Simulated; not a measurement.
# GaN/AlN: band offsets and transmission through a thin layer, part 4 of 5

Wanted: offsets, T(E) and decay with thickness for GaN/AlN. The lead is GaN zinc blende(111) and the layer set into it AlN zinc blende(111), on a common net of side 3.217 Å (+0.0 % and +3.4 % against typed lattice constants near PBE's). Layer spacings come from each crystal relaxed along the normal on that net, and the joins take bond lengths estimated from both crystals. The first steps treat the bulk crystals alone. PBEsol has lattice constants of its own, so the true strain differs. A measured valence offset exists (0.60 eV, GaN higher) and is compared at the end.

PBEsol DFT, plane waves, PAW files (the session's first sound run).

So far. Step 9 (Transmission through the layer, stack GaN 14 / AlN 12 …): At the listed wavevectors the lead's channels close after +0.12 eV and open again at +1.68 eV (grid energies). At +1.88 eV, 0.2 eV over the upper of these grid energies, the mean transmission is 0.011, and at -0.08 eV it is 0.019. In the worse lead the potential repeats within 44 meV, which the program flags as too much for a lead, so a field runs through the lead, as a polar stacking gives, or the lead is short.

### 13. Relaxation

This step: PBEsol DFT, plane waves, PAW files.

The stack is relaxed at a fixed cell, since the spacings at the joins were only estimated. The total length stays as laid. The atoms in the middle of the lead are held.

File input.yaml:

```yaml
crystal:
  lattice:
    - [3.217, 0.0, 0.0]
    - [-1.6085, 2.786003724, 0.0]
    - [1.6085, -0.928667908, 33.0374894679]
  atoms:
    - { symbol: "N", position: [0.0, 0.0, 0.0] }
    - { symbol: Ga, position: [0.3269400887, 0.6730599113, 0.0191797339] }
    - { symbol: "N", position: [0.3072625805, 0.6927374195, 0.0782122585] }
    - { symbol: Ga, position: [0.6342026692, 0.3657973308, 0.0973919924] }
    - { symbol: "N", position: [0.614525161, 0.385474839, 0.156424517] }
    - { symbol: Ga, position: [-0.0585347503, 0.0585347503, 0.1756042508] }
    - { symbol: "N", position: [-0.0782122585, 0.0782122585, 0.2346367754] }
    - { symbol: Ga, position: [0.2487278302, 0.7512721698, 0.2538165093] }
    - { symbol: "N", position: [0.229050322, 0.770949678, 0.3128490339] }
    - { symbol: Ga, position: [0.5559904107, 0.4440095893, 0.3320287678] }
    - { symbol: "N", position: [0.5363129025, 0.4636870975, 0.3910612924] }
    - { symbol: Ga, position: [-0.1367470088, 0.1367470088, 0.4102410263] }
    - { symbol: "N", position: [-0.156424517, 0.156424517, 0.4692735509] }
    - { symbol: Ga, position: [0.1705155717, 0.8294844283, 0.4884532848] }
    - { symbol: "N", position: [0.151031202, 0.848968798, 0.5469063941] }
    - { symbol: Al, position: [0.4784151939, 0.5215848061, 0.5647544182] }
    - { symbol: "N", position: [0.459224858, 0.540775142, 0.6223254259] }
    - { symbol: Al, position: [-0.21339115, 0.21339115, 0.64017345] }
    - { symbol: "N", position: [-0.2325814859, 0.2325814859, 0.6977444577] }
    - { symbol: Al, position: [0.0948025061, 0.9051974939, 0.7155924818] }
    - { symbol: "N", position: [0.0756121702, 0.9243878298, 0.7731634895] }
    - { symbol: Al, position: [0.4029961622, 0.5970038378, 0.7910115135] }
    - { symbol: "N", position: [0.3838058263, 0.6161941737, 0.8485825212] }
    - { symbol: Al, position: [-0.2888101818, 0.2888101818, 0.8664305453] }
    - { symbol: "N", position: [-0.3080005177, 0.3080005177, 0.924001553] }
    - { symbol: Al, position: [0.0193834743, 0.9806165257, 0.9418495771] }
kpoints:
  mp_grid: { grid: [12, 12, 1] }
scf:
  occupations: { method: fixed }
  max_iter: 120
hamiltonian:
  xc: pbesol
output:
  eigenvalues: false
  forces: true
relax:
  f_tol: 0.03
  max_steps: 40
  constraints: [{ sites: [2, 3, 4, 5, 6, 7, 8, 9, 10, 11] }]
```

Command:

```console
> dft run input.yaml --threads 4 --pin off --max-ram 16384MiB --backend cpu --events-out ev --progress --plain --runs-dir out
```

Numbers of over 12 decimals in the logs are rounded to 6 here.

Log:

```text
[...]
settings of this run that can trade accuracy for cost: output.eigenvalues: false. Do not mix this run's numbers with those of runs without the same settings; the input reference describes each key
[...]
Crystal: 26 atoms, lattice volume = 296.101 Å³
Basis set: ecut = 420 eV, 5889 PW (Γ), exchange–correlation on 48×48×450 points (8 copies of the dense FFT grid, shifted against one another)
Bands: 113, of which v1, the nominal top of the filled ones, is band 87 counted from 1 (86 counted from 0)
Symmetry: 2 space group operations
k-points: 43 of 144 (time reversal used)
[...]
SCF iter   1: F=—  HF=-34294.833462 eV  |F-HF|=—  |Δ(HF+E_count)|=         —  Δρ=1.12e-2  dr2=4.12e-1  ethr=1.77e-3  ⟨swp⟩=4.8  Hψ=15794  notcnv=0  defer=1002
[...]
SCF iter   6: F=-34294.718395 eV  HF=-34294.718395 eV  |F-HF|=3.49e-8  |Δ(HF+E_count)|=   7.88e-6  Δρ=3.59e-5  dr2=2.88e-6  ethr=1.29e-8  ⟨swp⟩=4.0  Hψ=14620  notcnv=0
SCF 1 converged in 6 iterations: F = -34294.718395 eV  dr2 = 2.88e-6
[...]
relax step   1: F+E_penalty+E_count = -34294.71839542 eV  Δ(F+E_penalty+E_count) = +0.000e0 eV  max|allowed force component| = 5.345e-1 eV/Å  Δτ_max = 0.0000 Å  (6 SCF iters, dr2 threshold 2.25e-5 eV, accepted)
[...]
SCF iter   4: F=-34294.729160 eV  HF=-34294.729167 eV  |F-HF|=6.89e-6  |Δ(HF+E_count)|=   3.49e-5  Δρ=5.53e-5  dr2=1.09e-5  ethr=1.03e-8  ⟨swp⟩=2.7  Hψ=16431  notcnv=0
SCF 2 converged in 4 iterations: F = -34294.729160 eV  dr2 = 1.09e-5
relax step   2: F+E_penalty+E_count = -34294.72915992 eV  Δ(F+E_penalty+E_count) = -1.076e-2 eV  max|allowed force component| = 2.460e-1 eV/Å  Δτ_max = 0.0194 Å  (4 SCF iters, dr2 threshold 1.79e-5 eV, accepted)
SCF iter   1: F=—  HF=-34294.734547 eV  |F-HF|=—  |Δ(HF+E_count)|=         —  Δρ=1.34e-3  dr2=5.08e-3  ethr=3.01e-5  ⟨swp⟩=3.8  Hψ=9303  notcnv=0  defer=817
[...]
SCF iter   5: F=-34294.732763 eV  HF=-34294.732764 eV  |F-HF|=1.52e-6  |Δ(HF+E_count)|=   1.33e-6  Δρ=2.27e-5  dr2=1.24e-6  ethr=2.17e-9  ⟨swp⟩=4.0  Hψ=15788  notcnv=0
SCF 3 converged in 5 iterations: F = -34294.732763 eV  dr2 = 1.24e-6
[...]
relax step   3: F+E_penalty+E_count = -34294.73276260 eV  Δ(F+E_penalty+E_count) = -3.603e-3 eV  max|allowed force component| = 2.163e-2 eV/Å  Δτ_max = 0.0163 Å  (5 SCF iters, dr2 threshold 3.78e-6 eV, accepted)
[...]
SCF iter   4: F=-34294.732764 eV  HF=-34294.732764 eV  |F-HF|=2.77e-8  |Δ(HF+E_count)|=   1.48e-8  Δρ=4.07e-6  dr2=5.16e-8  ethr=5.75e-11  ⟨swp⟩=3.5  Hψ=12376  notcnv=0
SCF 4 converged in 4 iterations: F = -34294.732764 eV  dr2 = 5.16e-8
relax step   4: F+E_penalty+E_count = -34294.73276361 eV  Δ(F+E_penalty+E_count) = -1.003e-6 eV  max|allowed force component| = 2.197e-2 eV/Å  Δτ_max = 0.0000 Å  (4 SCF iters, accepted)
SCF converged after 4 iterations
Free energy (F): -34294.732764 eV
[...]
Internal energy: -34294.732764 eV  (E = F + TS)
E sigma→0 (E₀):  -34294.732764 eV
Fermi energy:    8.194301 eV
[...]
--- Forces (eV/Å), atoms counted from 1 ---
  atom   1  N      0.00000076    -0.00000044     0.00601914
  atom   2  Ga    -0.00000122     0.00000071     0.00296382
  atom   3  N     -0.00000119     0.00000069     0.03287469
  atom   4  Ga    -0.00000132     0.00000076    -0.04189958
  atom   5  N      0.00000080    -0.00000046     0.03527564
  atom   6  Ga    -0.00000136     0.00000079    -0.03639316
  atom   7  N      0.00000136    -0.00000078     0.03687463
  atom   8  Ga    -0.00000198     0.00000114    -0.03707472
  atom   9  N      0.00000196    -0.00000113     0.03731661
  atom  10  Ga    -0.00000163     0.00000094    -0.03737040
  atom  11  N      0.00000150    -0.00000087     0.03957830
  atom  12  Ga    -0.00000009     0.00000005    -0.02978010
  atom  13  N      0.00000070    -0.00000040    -0.00013481
  atom  14  Ga    -0.00000030     0.00000017     0.00936972
  atom  15  N     -0.00000080     0.00000046     0.01120287
  atom  16  Al    -0.00000087     0.00000050    -0.00938476
  atom  17  N      0.00000263    -0.00000152    -0.00041088
  atom  18  Al    -0.00000063     0.00000036    -0.00499765
  atom  19  N      0.00000088    -0.00000051    -0.00613219
  atom  20  Al    -0.00000046     0.00000027     0.00368096
  atom  21  N      0.00000006    -0.00000003    -0.00805153
  atom  22  Al    -0.00000035     0.00000020     0.00664243
  atom  23  N      0.00000127    -0.00000073    -0.00476019
  atom  24  Al    -0.00000014     0.00000008     0.01234429
  atom  25  N      0.00000015    -0.00000009     0.00426467
  atom  26  Al     0.00000015    -0.00000008    -0.02196932
  max |Σ_I F_I| component: 4.85e-5 eV/Å
--- Relaxed structure (4 steps of the walk, 4 accepted, 0 SCFs on fresh bases) ---
  F+E_penalty+E_count = -34294.73276361 eV   max|allowed force component| = 2.197e-2 eV/Å
  atoms:
    - { symbol: N, position: [7.37607988464289e-5, -7.376079884642385e-5, -0.00022211] }
    - { symbol: Ga, position: [0.326930, 0.673070, 0.019209] }
    - { symbol: N, position: [0.307263, 0.692737, 0.078212] }
    - { symbol: Ga, position: [0.634203, 0.365797, 0.097392] }
    - { symbol: N, position: [0.614525, 0.385475, 0.156425] }
    - { symbol: Ga, position: [-0.058535, 0.058535, 0.175604] }
    - { symbol: N, position: [-0.078212, 0.078212, 0.234637] }
    - { symbol: Ga, position: [0.248728, 0.751272, 0.253817] }
    - { symbol: N, position: [0.229050, 0.770950, 0.312849] }
    - { symbol: Ga, position: [0.555990, 0.444010, 0.332029] }
    - { symbol: N, position: [0.536313, 0.463687, 0.391061] }
    - { symbol: Ga, position: [-0.136747, 0.136747, 0.410241] }
    - { symbol: N, position: [-0.156429, 0.156429, 0.469287] }
    - { symbol: Ga, position: [0.170475, 0.829525, 0.488577] }
    - { symbol: N, position: [0.150671, 0.849329, 0.547988] }
    - { symbol: Al, position: [0.478175, 0.521825, 0.565476] }
    - { symbol: N, position: [0.458994, 0.541006, 0.623017] }
    - { symbol: Al, position: [-0.213656, 0.213656, 0.640969] }
    - { symbol: N, position: [-0.232826, 0.232826, 0.698478] }
    - { symbol: Al, position: [0.094531, 0.905469, 0.716406] }
    - { symbol: N, position: [0.075363, 0.924637, 0.773909] }
    - { symbol: Al, position: [0.402723, 0.597277, 0.791830] }
    - { symbol: N, position: [0.383557, 0.616443, 0.849329] }
    - { symbol: Al, position: [-0.289087, 0.289087, 0.867260] }
    - { symbol: N, position: [-0.308261, 0.308261, 0.924781] }
    - { symbol: Al, position: [0.019143, 0.980857, 0.942570] }
[...]
```

Wall time 85 s (4 threads of Arm Neoverse V2, shared host); peak memory 1.4 GiB; 5.6 min of CPU time.

The steps of the relaxation:

| step | energy less that of the first step (eV) | largest force component (eV/Å) |
| --- | --- | --- |
| 1 | 0.0000 | 0.5345 |
| 2 | -0.0108 | 0.2460 |
| 3 | -0.0144 | 0.0216 |
| 4 | -0.0144 | 0.0220 |

The atoms that moved most (Å):

| atom | dx | dy | dz | length |
| --- | --- | --- | --- | --- |
| N15 | 0.000 | 0.000 | 0.036 | 0.036 |
| Al24 | 0.000 | 0.000 | 0.027 | 0.027 |
| Al22 | 0.000 | 0.000 | 0.027 | 0.027 |
| Al20 | 0.000 | 0.000 | 0.027 | 0.027 |
| Al18 | 0.000 | 0.000 | 0.026 | 0.026 |
| N25 | 0.000 | 0.000 | 0.026 | 0.026 |
| N23 | 0.000 | 0.000 | 0.025 | 0.025 |
| N21 | 0.000 | 0.000 | 0.025 | 0.025 |

Final coordinates:

```cif
data_structure
_symmetry_space_group_name_H-M 'P 1'
_symmetry_Int_Tables_number 1
_cell_length_a 3.2170
_cell_length_b 3.2170
_cell_length_c 33.0897
_cell_angle_alpha 92.786
_cell_angle_beta 87.214
_cell_angle_gamma 120.000
_cell_volume 296.10
loop_
_atom_site_label
_atom_site_type_symbol
_atom_site_fract_x
_atom_site_fract_y
_atom_site_fract_z
_atom_site_occupancy
N1 N 0.00007 0.99993 0.99978 1
Ga2 Ga 0.32693 0.67307 0.01921 1
N3 N 0.30726 0.69274 0.07821 1
Ga4 Ga 0.63420 0.36580 0.09739 1
N5 N 0.61453 0.38547 0.15642 1
Ga6 Ga 0.94147 0.05853 0.17560 1
N7 N 0.92179 0.07821 0.23464 1
Ga8 Ga 0.24873 0.75127 0.25382 1
N9 N 0.22905 0.77095 0.31285 1
Ga10 Ga 0.55599 0.44401 0.33203 1
N11 N 0.53631 0.46369 0.39106 1
Ga12 Ga 0.86325 0.13675 0.41024 1
N13 N 0.84357 0.15643 0.46929 1
Ga14 Ga 0.17047 0.82953 0.48858 1
N15 N 0.15067 0.84933 0.54799 1
Al16 Al 0.47817 0.52183 0.56548 1
N17 N 0.45899 0.54101 0.62302 1
Al18 Al 0.78634 0.21366 0.64097 1
N19 N 0.76717 0.23283 0.69848 1
Al20 Al 0.09453 0.90547 0.71641 1
N21 N 0.07536 0.92464 0.77391 1
Al22 Al 0.40272 0.59728 0.79183 1
N23 N 0.38356 0.61644 0.84933 1
Al24 Al 0.71091 0.28909 0.86726 1
N25 N 0.69174 0.30826 0.92478 1
Al26 Al 0.01914 0.98086 0.94257 1
```

This step gave:

| Item | Value |
| --- | --- |
| free energy | -34294.7328 eV |
| Fermi energy | 8.194 eV |

The largest force component on a free atom ends at 0.022 eV/Å.

### 14. T(E) with relaxed joins, stack GaN 14 / AlN 12, barrier thickness 14.97 Å

This step: PBEsol DFT, plane waves, PAW files; ballistic transmission by layer matching, the first crystal as both leads.

T(E) again on the relaxed positions.

File input.yaml:

```yaml
crystal:
  lattice:
    - [3.217, 0.0, 0.0]
    - [-1.6085, 2.786003724, 0.0]
    - [1.6085, -0.928667908, 33.0374894679]
  atoms:
    - { symbol: "N", position: [7.37608e-05, -7.37608e-05, -0.0002221101] }
    - { symbol: Ga, position: [0.3269299814, 0.6730700186, 0.0192093498] }
    - { symbol: "N", position: [0.3072625805, 0.6927374195, 0.0782122585] }
    - { symbol: Ga, position: [0.6342026692, 0.3657973308, 0.0973919924] }
    - { symbol: "N", position: [0.614525161, 0.385474839, 0.156424517] }
    - { symbol: Ga, position: [-0.0585347503, 0.0585347503, 0.1756042508] }
    - { symbol: "N", position: [-0.0782122585, 0.0782122585, 0.2346367754] }
    - { symbol: Ga, position: [0.2487278302, 0.7512721698, 0.2538165093] }
    - { symbol: "N", position: [0.229050322, 0.770949678, 0.3128490339] }
    - { symbol: Ga, position: [0.5559904107, 0.4440095893, 0.3320287678] }
    - { symbol: "N", position: [0.5363129025, 0.4636870975, 0.3910612924] }
    - { symbol: Ga, position: [-0.1367470088, 0.1367470088, 0.4102410263] }
    - { symbol: "N", position: [-0.1564289691, 0.1564289691, 0.4692872885] }
    - { symbol: Ga, position: [0.1704745121, 0.8295254879, 0.4885767942] }
    - { symbol: "N", position: [0.1506708862, 0.8493291138, 0.5479876769] }
    - { symbol: Al, position: [0.4781745686, 0.5218254314, 0.5654764453] }
    - { symbol: "N", position: [0.4589940459, 0.5410059541, 0.6230172281] }
    - { symbol: Al, position: [-0.2136564945, 0.2136564945, 0.640968782] }
    - { symbol: "N", position: [-0.2328262971, 0.2328262971, 0.6984779255] }
    - { symbol: Al, position: [0.094530895, 0.905469105, 0.7164063079] }
    - { symbol: "N", position: [0.0753632267, 0.9246367733, 0.7739091986] }
    - { symbol: Al, position: [0.4027229614, 0.5972770386, 0.7918299218] }
    - { symbol: "N", position: [0.3835565438, 0.6164434562, 0.8493289478] }
    - { symbol: Al, position: [-0.2890872328, 0.2890872328, 0.8672602811] }
    - { symbol: "N", position: [-0.3082607881, 0.3082607881, 0.92478125] }
    - { symbol: Al, position: [0.0191428007, 0.9808571993, 0.9425704392] }
kpoints:
  mp_grid: { grid: [12, 12, 1] }
scf:
  occupations: { method: fixed }
  max_iter: 120
hamiltonian:
  xc: pbesol
output:
  eigenvalues: true
  transmission:
    leads: [[6, 8]]
    kpoints: [[0.0, 0.0]]
    e_range: [-1.5, 3.5]
    de: 0.06
  write_potential: true
  write_density: true
  volumetric_format: npy
checkpoint:
  write: relaxed.run
  compress: false
  write_wavefunctions: false
```

Log:

```text
Warning: the atoms were moved onto the symmetric positions of the space group found under crystal.symmetry.tolerance 1.0e-5 (fractional; no operation is sought that the atoms, as they stand in a round, miss by more than twice it, and no atom is moved by as much as it), and the run uses the moved positions. Before a round's move an operation carried an atom to 3.20e-6 Å from where it should land, the largest such dist [...]
[...]
Crystal: 26 atoms, lattice volume = 296.101 Å³
Basis set: ecut = 420 eV, 5889 PW (Γ)
Bands: 113, of which v1, the nominal top of the filled ones, is band 87 counted from 1 (86 counted from 0)
Symmetry: 2 space group operations
k-points: 43 of 144 (time reversal used)
[...]
SCF iter   1: F=—  HF=-34294.846378 eV  |F-HF|=—  |Δ(HF+E_count)|=         —  Δρ=1.12e-2  dr2=4.00e-1  ethr=1.77e-3  ⟨swp⟩=4.7  Hψ=16023  notcnv=0  defer=988
[...]
SCF iter   8: F=-34294.733075 eV  HF=-34294.733075 eV  |F-HF|=8.44e-10  |Δ(HF+E_count)|=   7.50e-8  Δρ=2.38e-6  dr2=1.55e-8  ethr=5.75e-11  ⟨swp⟩=16.8  Hψ=27370  notcnv=0
SCF 1 converged in 8 iterations: F = -34294.733075 eV  dr2 = 1.55e-8
[...]
transmission: 8 of 43 steps passed
transmission: 12 of 43 steps passed
[...]
transmission: 43 of 43 steps passed
SCF converged after 8 iterations
Free energy (F): -34294.733075 eV
[...]
Internal energy: -34294.733075 eV  (E = F + TS)
E sigma→0 (E₀):  -34294.733075 eV
Fermi energy:    8.194426 eV
[...]
--- Band table (eV; the first three rows and the last of 43) ---
  k-point 0: bands = [... 83 lower, 8.0528, 8.1362, 8.1944, 8.1944, 10.0745, 10.6737, 11.0487, 11.6245, ... 22 higher]
  k-point 1: bands = [... 83 lower, 7.8808, 7.9858, 8.1126, 8.1341, 10.6263, 11.0873, 11.4558, 11.9457, ... 22 higher]
  k-point 2: bands = [... 83 lower, 7.6766, 7.7967, 7.9562, 7.9589, 11.5152, 11.8492, 12.2266, 12.5940, ... 22 higher]
  k-point 42: bands = [... 83 lower, 7.0814, 7.1168, 7.2285, 7.2606, 10.7905, 11.2846, 11.5767, 12.1268, ... 22 higher]
--- Transmission ---
  basis      : 85 plane waves across, 43 finite elements along
  points     : 1, as listed
[...]
channels       : 0.000000e0 a spin
[...]
slowest decay  : 0.1165 /Å at (0.0000, 0.0000)
  junction   : crystal 0 to crystal 0, 9.04 to 39.50 Å
    transmission   : 0.000000e0 a spin
[...]
```

It took 49 s on 4 threads; peak memory 1.5 GiB; 3.2 min of CPU time.

This step gave:

| Quantity | Value |
| --- | --- |
| free energy | -34294.7331 eV |
| gap on the k-mesh | 1.880 eV |
| potential step in the lower lead | 36.6 meV |

One spin. Table of transmission, mean over the listed wavevectors by energy, zero at the highest filled level on the SCF mesh:

| energy (eV) | transmission, mean over the listed wavevectors |
| --- | --- |
| -1.50 | 0.792 |
| -1.32 | 0.850 |
| -1.14 | 0.963 |
| -0.96 | 1.12 |
| -0.84 | 0.873 |
| -0.66 | 0.444 |
| -0.48 | 0.214 |
| -0.30 | 0.104 |
| -0.12 | 0.0486 |
| 0.00 | 0.0250 |
| 0.06 | 0.0140 |
| 0.24 | 0 |
| 0.36 | 0 |
| 0.54 | 0 |
| 0.72 | 0 |
| 0.90 | 0 |
| 1.08 | 0 |
| 1.26 | 0 |
| 1.44 | 0 |
| 1.62 | 0 |
| 1.74 | 0.00272 |
| 1.92 | 0.00710 |
| 2.10 | 0.0130 |
| 2.28 | 0.0238 |
| 2.46 | 0.0463 |
| 2.64 | 0.0998 |
| 2.82 | 0.237 |
| 2.94 | 0.430 |
| 3.12 | 0.852 |
| 3.24 | 0.996 |
| 3.30 | 0.993 |
| 3.48 | 0.867 |

At the listed wavevectors the lead's channels close after +0.12 eV and open again at +1.68 eV (grid energies). At +1.88 eV, 0.2 eV over the upper of these grid energies, the mean transmission is 0.0061, and at -0.08 eV it is 0.040. In the worse lead the potential repeats within 37 meV, which the program flags as too much for a lead, so a field runs through the lead, as a polar stacking gives, or the lead is short.

### 15. Band offsets on the relaxed joins

This step: Band offsets by the line-up of averaged potentials, PBEsol DFT, plane waves, PAW files.

The spacings at the joins set the interface dipole, so the alignment is repeated on the relaxed stack.

File align.yaml:

```yaml
offset:
  left: { bulk: { run: GaN.run }, window: [5.804, 10.972], period: 2.5839 }
  right: { bulk: { run: AlN.run }, window: [22.438, 27.422], period: 2.4917 }
  interface: { run: relaxed.run, axis: 3 }
```

Command:

```console
> dft align-bands align.yaml -- --threads 4 --pin off
```

Log:

```text
valence offset -0.571 eV, conduction offset +0.778 eV (right less left)
[...]
line-up +0.3503 eV
[...]
```

Wall time 0.09 s (4 threads).

This step gave:

| Property | Result |
| --- | --- |
| valence-band offset | -0.5711 eV |
| conduction-band offset | 0.7779 eV |
| line-up of the mean potentials | 0.3503 eV |
| climb of the potential across the left window | -0.07265 eV |
| climb of the potential across the right window | 0.07076 eV |

The valence offset is -0.57 eV. The program warns that the averaged potential varies by up to 0.073 eV inside a window, over its limit of 0.03 eV, so these middles are not quite bulk-like. The climbs have opposite signs, a built-in field, so the offset depends on where the windows lie. By hand: the valence edge lies +4.246 eV from the mean potential in the first crystal and +3.325 eV in the second, and the means differ by +0.350 eV across the join, so the offset is (+3.325) − (+4.246) + (+0.350) = -0.571 eV.

(Part 4 of 5 ends here.)

[Logs are printed without paths, hosts, clocks, repeated set-up lines and the standing remarks that a program may print on its own settings, such as how far it seeks lower states.]

[Hosts, paths, dates, database ids (printed as entryN), source tags and the programs' standing remarks are cut or masked in the printed files.]
